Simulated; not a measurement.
# 1T-TiSSe bilayer (AB) in a perpendicular field, part 2 of 4

What dipole does a perpendicular field induce in the 1T-TiSSe bilayer (AB)? A positive field points along +c.

Plane-wave DFT, PBE-D4, built-in PAW (the session's first sound run).

So far. Step 2 (Relaxing the slab): The lattice constant a goes from 3.475 to 3.438 Å.

## Step 3: Single point, field 0

A sawtooth potential applies the field, turning back in the middle of the vacuum. With the dipole correction the typed value is the field outside the slab. The induced dipole is small, so the SCF threshold is tight.

The cell differs from the one that the last finished run ended in (c 50.160 → 27.059 Å).

The input, input.yaml:

```yaml
crystal:
  lattice:
    - [3.4382975088, 0.0, 0.0]
    - [-1.7191487544, 2.9776529884, 0.0]
    - [0.0, 0.0, 27.0593710915]
  atoms:
    - { symbol: Se, position: [0.6666666667, 0.3333333333, 0.3326019651] }
    - { symbol: Ti, position: [0.0, 0.0, 0.3928636081] }
    - { symbol: S, position: [0.3333333333, 0.6666666667, 0.4425933158] }
    - { symbol: Se, position: [0.0, 0.0, 0.5574472703] }
    - { symbol: Ti, position: [0.3333333333, 0.6666666667, 0.6175841577] }
    - { symbol: S, position: [0.6666666667, 0.3333333333, 0.6673980349] }
kpoints:
  mp_grid: { grid: [18, 18, 1] }
  band_path:
    path: [[0, 0, 0], [0.5, 0, 0], [0.33333333, 0.33333333, 0], [0, 0, 0]]
    npoints: 16
hamiltonian:
  xc: pbe
  dispersion: d4
scf:
  occupations: { method: fermi_dirac, width: 0.05 }
  convergence: { dr2_threshold: 1.0e-10 }
efield:
  axis: 3
  dipole_correction: true
  ramp_position: 0.97
  ramp_width: 0.06
  amplitude: 0
output:
  dos: { projected: true, e_range: [-6, 5] }
  bader: true
  write_potential: true
  write_density: true
  volumetric_format: npy
  elf: true
```

Run with:

```bash
> dft run input.yaml --threads 4 --pin off --max-ram 6144MiB --backend cpu --events-out ev --progress --plain --runs-dir out
```

Numbers of over 12 decimals in the logs are rounded to 6 here.

The log of the run:

```text
[...]
Crystal: 6 atoms, lattice volume = 277.035 Å³
Basis set: ecut = 420 eV, 5395 PW (Γ)
Bands: 41, of which v1, the nominal top of the filled ones, is band 34 counted from 1 (33 counted from 0)
Symmetry: 6 space group operations
[...]
k-points: 37 of 324 (time reversal used)
[...]
SCF iter   1: F=—  HF=-17750.580673 eV  |F-HF|=—  |Δ(HF+E_count)|=         —  Δρ=3.43e-3  dr2=6.15e-1  ethr=1.77e-3  p=-0.041 e·Å  D=-2.69e-2 V/Å  ΔV_dip=0.73 eV  dr2_dipole=3.20e-1  V_vac-E_F(+/−)=5.90/5.17 eV  ⟨swp⟩=7.2  Hψ=6290  notcnv=0
efield: sawtooth ramp at fractional position 0.9700 (set: `efield.ramp_position`, or a place that a band, a saddle search or an elastic batch's reference lends), width 0.0600; the density the first Hamiltonian is built on has a dipole p = -0.041 e·Å; the dipole correction subtracts the counter field D = -2.69e-2 V/Å, which shifts the + side's vacuum level by +0.73 eV against the − side's; the planar-averaged density in the ramp window peaks in size at 1.4e-5 e/Å³
[...]
SCF iter   2: F=—  HF=-17750.618028 eV  |F-HF|=—  |Δ(HF+E_count)|=   3.74e-2  Δρ=7.01e-3  dr2=1.02e0  ethr=9.05e-4  p=0.041 e·Å  D=2.66e-2 V/Å  ΔV_dip=-0.72 eV  dr2_dipole=4.65e-1  V_vac-E_F(+/−)=5.20/5.92 eV  ⟨swp⟩=2.6  Hψ=2216  notcnv=0  defer=2
[...]
SCF iter  12: F=-17750.549865 eV  HF=-17750.549865 eV  |F-HF|=5.46e-11  |Δ(HF+E_count)|=  1.93e-10  Δρ=6.95e-8  dr2=2.33e-11  ethr=1.00e-12  p=-0.005 e·Å  D=-3.14e-3 V/Å  ΔV_dip=0.08 eV  dr2_dipole=1.59e-12  V_vac-E_F(+/−)=5.48/5.40 eV  ⟨swp⟩=5.5  Hψ=3482  notcnv=0
SCF 1 converged in 12 iterations: F = -17750.549865 eV  dr2 = 2.33e-11
[...]
NSCF: frozen V_eff on 49 k-points
efield: sawtooth ramp at fractional position 0.9700 (kept from the solve that this one continues, or follows in the run), width 0.0600; the density the first Hamiltonian is built on has a dipole p = -0.005 e·Å; the dipole correction subtracts the counter field D = -3.14e-3 V/Å, which shifts the + side's vacuum level by +0.08 eV against the − side's; the planar-averaged density in the ramp window peaks in size at 3.7e-6 e/Å³
WARN: The output density's exchange-correlation potential varies sharply where the density is thin. Do not read a vacuum level from v_tot or v_xc, or from such a field of the output density. On a cell that repeats whose density bears no net charge and no dipole along the vacuum's axis use v_es (v_loc + v_h of the components); under efield.dipole_correction with no amplitude use v_es + v_field, which holds any externa [...]
SCF converged after 12 iterations
Free energy (F): -17750.549865 eV
[...]
Internal energy: -17750.537336 eV  (E = F + TS)
E sigma→0 (E₀):  -17750.543600 eV
Entropy (-TS):   -0.012529 eV (-2.088 meV/atom)
Fermi energy:    0.867562 eV
Dipole field:    D = -0.003140 V/Å  (p = -0.004808 e·Å, saw-weighted, corrected)
Work function:   Φ+ = 5.4836 eV   Φ− = 5.3986 eV
Levels:          The Fermi level and band energies are counted from a zero that moves with the ramp; work functions are not
[...]
--- Band table (eV; the first three rows and the last of 37) ---
  k-point 0: bands = [... 30 lower, 1.2390, 1.2390, 1.2928, 1.2928, 1.3250, 1.3250, 1.3431, 1.3431, ... 3 higher]
  k-point 1: bands = [... 30 lower, 0.7490, 0.8095, 0.9108, 0.9594, 1.4832, 1.5112, 1.6341, 1.6740, ... 3 higher]
  k-point 2: bands = [... 30 lower, 0.0520, 0.1552, 0.5644, 0.6177, 1.4688, 1.5043, 1.9401, 1.9841, ... 3 higher]
  k-point 36: bands = [... 30 lower, -1.6248, -1.4858, -1.4850, -1.3823, 2.0325, 2.0342, 2.2810, 2.3127, ... 3 higher]
--- Bader charges: 6 sites ---
  site symbol  charge [e]  shift [e]
     0     Se     -0.7461     0.0002
     1     Ti      1.6562     0.0003
     2      S     -0.9196     0.0005
     3     Se     -0.7369     0.0002
     4     Ti      1.6584     0.0004
     5      S     -0.9119     0.0005
  estimated error of the sums over rays = 6.3e-4 e
```

Elapsed: 27 s, on 4 threads of Intel Xeon Platinum 8488C (Sapphire Rapids), shared host; peak memory 1 GiB.

This step gave:

- energy at zero smearing: -17750.5436 eV
- work function, upper face: 5.484 eV
- work function, lower face: 5.399 eV
- dipole along the normal: -0.004808 e·Å
- step between the vacuum levels: 0.08498 eV

Running mean over a fixed 2.7 Å (it still follows the layers) of the planar mean; the ramp of the sawtooth is left out. Electron's electrostatic potential energy less the Fermi level against z:

z (Å), electron's electrostatic potential energy less the Fermi level (eV) and a bar from the least value:
```
        4       5.40 ##############################
        5       5.40 ##############################
        6       5.36 ##############################
        7       4.52 ############################
        8       1.29 ####################
        9      -2.61 ###########
       10      -6.08 ##
       11      -7.05 
       12      -3.99 #######
       13       0.24 #################
       14       0.98 ###################
       15      -2.27 ###########
       16      -5.96 ###
       17      -7.03 
       18      -4.34 ######
       19       0.60 ##################
       20       4.70 ############################
       21       5.45 ##############################
       22       5.48 ##############################
       23       5.48 ##############################
```

The density of states has structure finer than the step of the table below, so its rows give means over 0.25 eV, whole bins alone (the curve runs from -6 to 1.99 eV). Peaks (eV: height): -4.260: 14.3, -4.180: 15.3, -2.990: 13.7, -2.660: 26.1, -1.920: 10.4, 1.470: 37.2, 1.720: 19.8.

Density of states against energy, zero at the Fermi level; means over each step:

energy (eV), density of states (states/eV a cell) and a bar:
```
    -5.75        0.0 
    -5.50        0.0 
    -5.25        1.3 ###
    -5.00        2.5 #####
    -4.75        3.4 #######
    -4.50        4.5 #########
    -4.25        9.0 ###################
    -4.00        6.2 #############
    -3.75        3.2 #######
    -3.50        3.3 #######
    -3.25        4.9 ##########
    -3.00        7.6 ################
    -2.75       13.2 ###########################
    -2.50        4.2 #########
    -2.25        4.4 #########
    -2.00        6.0 ############
    -1.75        5.4 ###########
    -1.50        4.6 ##########
    -1.25        5.5 ###########
    -1.00        3.8 ########
    -0.75        2.0 ####
    -0.50        0.9 ##
    -0.25        0.6 #
     0.00        1.3 ###
     0.25        3.0 ######
     0.50        5.0 ##########
     0.75        5.4 ###########
     1.00        2.7 ######
     1.25        5.3 ###########
     1.50       14.4 ##############################
     1.75       11.3 ########################
```

Projected DOS per atom over height of the atomic layer and energy from the Fermi level. Layers: Se Ti S Se Ti S from below.

Ten even steps from '_' (0.00 states/eV) to '@' (4.62 states/eV), each cell a mean:
```
__##____##__
..@@__..@@__
__::____::__
__==____==__
__--____--__
__..____..__
____________
..____..____
::__..::__..
::__..::__..
--__..--__..
::....::__..
..::::..--==
::--==::::==
....::....::
____..____..
--..::::..::
....--::..::
__..::..__..
____..______
____________
____________
```
Columns: height of the atomic layer (Å) from 9 to 18.1 (not evenly spaced); rows upwards: energy from the Fermi level (eV) from -5.96 to 1.96.

The electronic bands at the labelled points (eV, zero at the Fermi level):

```
  point  band 31  band 32  band 33  band 34  band 35  band 36  band 37  band 38
      Γ     0.37     0.37     0.43     0.43     0.46     0.46     0.48     0.48
halfway    -1.31    -1.06    -0.93    -0.87     0.28     0.40     1.47     1.51
      M    -2.09    -1.94    -1.16    -1.06    -0.07     0.07     1.47     1.47
halfway    -2.32    -2.22    -2.16    -1.93     0.64     0.75     1.51     1.53
      K    -2.49    -2.35    -2.35    -2.25     1.16     1.17     1.41     1.45
halfway    -1.81    -1.65    -1.17    -1.15     0.69     0.71     1.16     1.35
      Γ     0.37     0.37     0.43     0.43     0.46     0.46     0.48     0.48
```

Electrostatic potential energy in the ca plane at fractional y = 0.000, with atoms of Ti and Se within 0.2 Å of it. With pseudopotentials it is smooth inside the atoms' cores, unlike the true potential.

Ten even steps from '0' (-26 eV) to '9' (6 eV), each cell a mean:
```
99999999999999998710001689999833552588999999
99999999999999998751014789999962224788889999
99999999999999888876567888999987667777788899
99999999999999866788888778999999988765677789
99999999999999765788888778999999998755666789
99999999999999877787777778999998888766777889
99999999999999988864236789999985336777888999
99999999999999998730002689999852432688899999
99999999999999998610000589999834652589999999
```
Columns run along c (16.0 Å, from fractional 0.12 to 0.71 of the cell; values clipped at the 3rd and 97th percentile), rows up along a (3.4 Å). Atoms in or near the plane, at fractional coordinates: Ti at (0.39, 0.00), Se at (0.56, 0.00).

Valence density in the ca plane at fractional y = 0.000, with atoms of Ti and Se within 0.2 Å of it. It is the smooth field of the valence electrons, not physical close to the nuclei.

Ten steps, logarithmic in the rise over the least value, from '0' (0 e/Å³) to '9' (29 e/Å³), each cell a mean:
```
00000000000000000000013676410000012588521000
00000000000000000000111344211000001344321000
00000000000000000001111111111100000112111111
00000000000000000011211101112110000001111111
00000000000000000012211101122110000000001112
00000000000000000011111111111100000011111111
00000000000000000001111222111000001222211001
00000000000000000000012565310000012466421000
00000000000000000000013677510000012699621000
```
Columns run along c (16.0 Å, from fractional 0.07 to 0.66 of the cell), rows up along a (3.4 Å). Atoms in or near the plane, at fractional coordinates: Ti at (0.39, 0.00), Se at (0.56, 0.00).

ELF in the ca plane at fractional y = 0.000, with atoms of Ti and Se within 0.2 Å of it. It is the smooth field of the valence electrons, not physical close to the nuclei.

Values, 5 rows by 16 columns, each cell a mean:
```
0.00 0.00 0.00 0.00 0.00 0.01 0.11 0.23 0.40 0.39 0.17 0.09 0.78 0.57 0.63 0.16
0.00 0.00 0.00 0.00 0.01 0.12 0.51 0.65 0.27 0.34 0.67 0.21 0.39 0.64 0.33 0.25
0.00 0.00 0.00 0.00 0.01 0.23 0.68 0.72 0.41 0.53 0.78 0.33 0.09 0.28 0.12 0.29
0.00 0.00 0.00 0.00 0.00 0.08 0.39 0.56 0.26 0.29 0.54 0.15 0.55 0.73 0.45 0.22
0.00 0.00 0.00 0.00 0.00 0.01 0.07 0.15 0.38 0.38 0.09 0.10 0.81 0.43 0.65 0.15
```
Columns run along c (16.0 Å, from fractional 0.07 to 0.66 of the cell), rows up along a (3.4 Å). Atoms in or near the plane, at fractional coordinates: Ti at (0.39, 0.00), Se at (0.56, 0.00).

The work function of the upper face is 5.48 eV.

## Step 4: Atoms held, field 0.1 V/Å

input.yaml: that of step 3 with these lines changed.

```diff
@@ -28,6 +28,4 @@
   ramp_width: 0.06
-  amplitude: 0
+  amplitude: 0.1
 output:
-  dos: { projected: true, e_range: [-6, 5] }
-  bader: true
   write_potential: true
@@ -35,2 +33 @@
   volumetric_format: npy
-  elf: true
```

The log of the run:

```text
[...]
Crystal: 6 atoms, lattice volume = 277.035 Å³
Basis set: ecut = 420 eV, 5395 PW (Γ)
Bands: 41, of which v1, the nominal top of the filled ones, is band 34 counted from 1 (33 counted from 0)
Symmetry: 6 space group operations
[...]
k-points: 37 of 324 (time reversal used)
[...]
k-point 0: bands = [... 30 lower, 1.2349, 1.2349, 1.2851, 1.2851, 1.3246, 1.3246, 1.3377, 1.3377, ... 3 higher]
  k-point 1: bands = [... 30 lower, 0.7444, 0.8047, 0.9064, 0.9547, 1.4796, 1.5071, 1.6295, 1.6700, ... 3 higher]
  k-point 2: bands = [... 30 lower, 0.0507, 0.1472, 0.5601, 0.6128, 1.4660, 1.5002, 1.9354, 1.9802, ... 3 higher]
  k-point 36: bands = [... 30 lower, -1.6144, -1.5045, -1.4905, -1.3839, 2.0240, 2.0351, 2.2718, 2.3138, ... 3 higher]
[key lines of the parts left out:]
SCF converged after 13 iterations
Free energy (F): -17750.552508 eV
Fermi energy:    0.863917 eV
Dipole field:    D = 0.037665 V/Å  (p = 0.057665 e·Å, saw-weighted, corrected)
```

It took 12 s on 4 threads; peak memory 0.96 GiB; 46 s of CPU time.

The dipole is 0.0577 e·Å, 0.0625 e·Å from its value without field.

## Step 5: Atoms held, field -0.1 V/Å

input.yaml: that of step 4 with these lines changed.

```diff
@@ -28,3 +28,3 @@
   ramp_width: 0.06
-  amplitude: 0.1
+  amplitude: -0.1
 output:
```

The log of the run:

```text
[...]
Crystal: 6 atoms, lattice volume = 277.035 Å³
Basis set: ecut = 420 eV, 5395 PW (Γ)
Bands: 41, of which v1, the nominal top of the filled ones, is band 34 counted from 1 (33 counted from 0)
Symmetry: 6 space group operations
[...]
k-points: 37 of 324 (time reversal used)
[...]
k-point 0: bands = [... 30 lower, 1.2410, 1.2410, 1.3008, 1.3008, 1.3238, 1.3238, 1.3494, 1.3494, ... 3 higher]
  k-point 1: bands = [... 30 lower, 0.7515, 0.8150, 0.9131, 0.9649, 1.4840, 1.5168, 1.6364, 1.6792, ... 3 higher]
  k-point 2: bands = [... 30 lower, 0.0523, 0.1632, 0.5667, 0.6235, 1.4693, 1.5094, 1.9425, 1.9891, ... 3 higher]
  k-point 36: bands = [... 30 lower, -1.6360, -1.4800, -1.4676, -1.3811, 2.0328, 2.0402, 2.2893, 2.3111, ... 3 higher]
[key lines of the parts left out:]
SCF converged after 13 iterations
Free energy (F): -17750.553469 eV
Fermi energy:    0.870358 eV
Dipole field:    D = -0.043936 V/Å  (p = -0.067266 e·Å, saw-weighted, corrected)
```

The job ended after 14 s (4 threads; peak memory 0.93 GiB).

The dipole is -0.0673 e·Å, -0.0625 e·Å from its value without field.

## Step 6: Single point, field 0.2 V/Å

input.yaml: that of step 5 with these lines changed.

```diff
@@ -28,3 +28,3 @@
   ramp_width: 0.06
-  amplitude: -0.1
+  amplitude: 0.2
 output:
```

The log of the run:

```text
[...]
Crystal: 6 atoms, lattice volume = 277.035 Å³
Basis set: ecut = 420 eV, 5395 PW (Γ)
Bands: 41, of which v1, the nominal top of the filled ones, is band 34 counted from 1 (33 counted from 0)
Symmetry: 6 space group operations
[...]
k-points: 37 of 324 (time reversal used)
[...]
k-point 0: bands = [... 30 lower, 1.2286, 1.2286, 1.2778, 1.2778, 1.3215, 1.3215, 1.3345, 1.3345, ... 3 higher]
  k-point 1: bands = [... 30 lower, 0.7379, 0.8007, 0.8997, 0.9511, 1.4732, 1.5046, 1.6226, 1.6671, ... 3 higher]
  k-point 2: bands = [... 30 lower, 0.0482, 0.1392, 0.5535, 0.6087, 1.4607, 1.4974, 1.9286, 1.9771, ... 3 higher]
  k-point 36: bands = [... 30 lower, -1.6047, -1.5238, -1.4966, -1.3862, 2.0149, 2.0354, 2.2618, 2.3143, ... 3 higher]
[key lines of the parts left out:]
SCF converged after 13 iterations
Free energy (F): -17750.561398 eV
Fermi energy:    0.859392 eV
Dipole field:    D = 0.078476 V/Å  (p = 0.120146 e·Å, saw-weighted, corrected)
```

Run time: 12 s. Hardware: 4 threads; peak memory 0.96 GiB; 47 s of CPU time.

The dipole is 0.120 e·Å, 0.125 e·Å from its value without field.

## Step 7: Single point, field -0.2 V/Å

input.yaml: that of step 6 with these lines changed.

```diff
@@ -28,3 +28,3 @@
   ramp_width: 0.06
-  amplitude: 0.2
+  amplitude: -0.2
 output:
```

The log of the run:

```text
[...]
Crystal: 6 atoms, lattice volume = 277.035 Å³
Basis set: ecut = 420 eV, 5395 PW (Γ)
Bands: 41, of which v1, the nominal top of the filled ones, is band 34 counted from 1 (33 counted from 0)
Symmetry: 6 space group operations
[...]
k-points: 37 of 324 (time reversal used)
[...]
k-point 0: bands = [... 30 lower, 1.2413, 1.2413, 1.3089, 1.3089, 1.3216, 1.3216, 1.3558, 1.3558, ... 3 higher]
  k-point 1: bands = [... 30 lower, 0.7522, 0.8211, 0.9134, 0.9711, 1.4830, 1.5232, 1.6366, 1.6851, ... 3 higher]
  k-point 2: bands = [... 30 lower, 0.0516, 0.1711, 0.5672, 0.6299, 1.4680, 1.5151, 1.9431, 1.9948, ... 3 higher]
  k-point 36: bands = [... 30 lower, -1.6477, -1.4755, -1.4500, -1.3805, 2.0309, 2.0474, 2.2966, 2.3089, ... 3 higher]
[key lines of the parts left out:]
SCF converged after 13 iterations
Free energy (F): -17750.563318 eV
Fermi energy:    0.872311 eV
Dipole field:    D = -0.084732 V/Å  (p = -0.129724 e·Å, saw-weighted, corrected)
```

Run time: 11 s. Hardware: 4 threads; peak memory 0.95 GiB.

The dipole is -0.130 e·Å, -0.125 e·Å from its value without field.

## Step 8: Single point, field 0.35 V/Å

input.yaml: that of step 7 with these lines changed.

```diff
@@ -28,4 +28,6 @@
   ramp_width: 0.06
-  amplitude: -0.2
+  amplitude: 0.35
 output:
+  dos: { projected: true, e_range: [-6, 5] }
+  bader: true
   write_potential: true
@@ -33 +35,2 @@
   volumetric_format: npy
+  elf: true
```

The log of the run:

```text
[...]
Crystal: 6 atoms, lattice volume = 277.035 Å³
Basis set: ecut = 420 eV, 5395 PW (Γ)
Bands: 41, of which v1, the nominal top of the filled ones, is band 34 counted from 1 (33 counted from 0)
Symmetry: 6 space group operations
[...]
k-points: 37 of 324 (time reversal used)
[...]
k-point 36: bands = [... 30 lower, -1.5925, -1.5527, -1.5068, -1.3905, 1.9998, 2.0349, 2.2449, 2.3142, ... 3 higher]
--- Bader charges: 6 sites ---
  site symbol  charge [e]  shift [e]
     0     Se     -0.7641     0.0002
     1     Ti      1.6554     0.0004
     2      S     -0.9192     0.0005
     3     Se     -0.7371     0.0002
     4     Ti      1.6597     0.0004
     5      S     -0.8947     0.0005
  estimated error of the sums over rays = 6.9e-4 e
[key lines of the parts left out:]
SCF converged after 13 iterations
Free energy (F): -17750.586450 eV
Fermi energy:    0.850894 eV
Dipole field:    D = 0.139710 V/Å  (p = 0.213895 e·Å, saw-weighted, corrected)
```

Elapsed: 29 s, on 4 threads; peak memory 0.98 GiB; 1.9 min of CPU time.

The dipole is 0.214 e·Å, 0.219 e·Å from its value without field.

(Part 2 of 4 ends here.)

[Logs are printed without paths, hosts, clocks, repeated set-up lines and the standing remarks that a program may print on its own settings, such as how far it seeks lower states.]

[Hosts, paths, dates, database ids (printed as entryN), source tags and the programs' standing remarks are cut or masked in the printed files.]

[Maps of the electrostatic potential energy from the program leave out the sawtooth potential of an applied field or a dipole correction, so their vacuum need not be flat; planar profiles and work functions include it.]

[The density of states shown here was stored with 400 of the rows of the run's finer table, so its peaks can read low, often by over a quarter, or be missed, and its means over a window can be off by a tenth or more.]
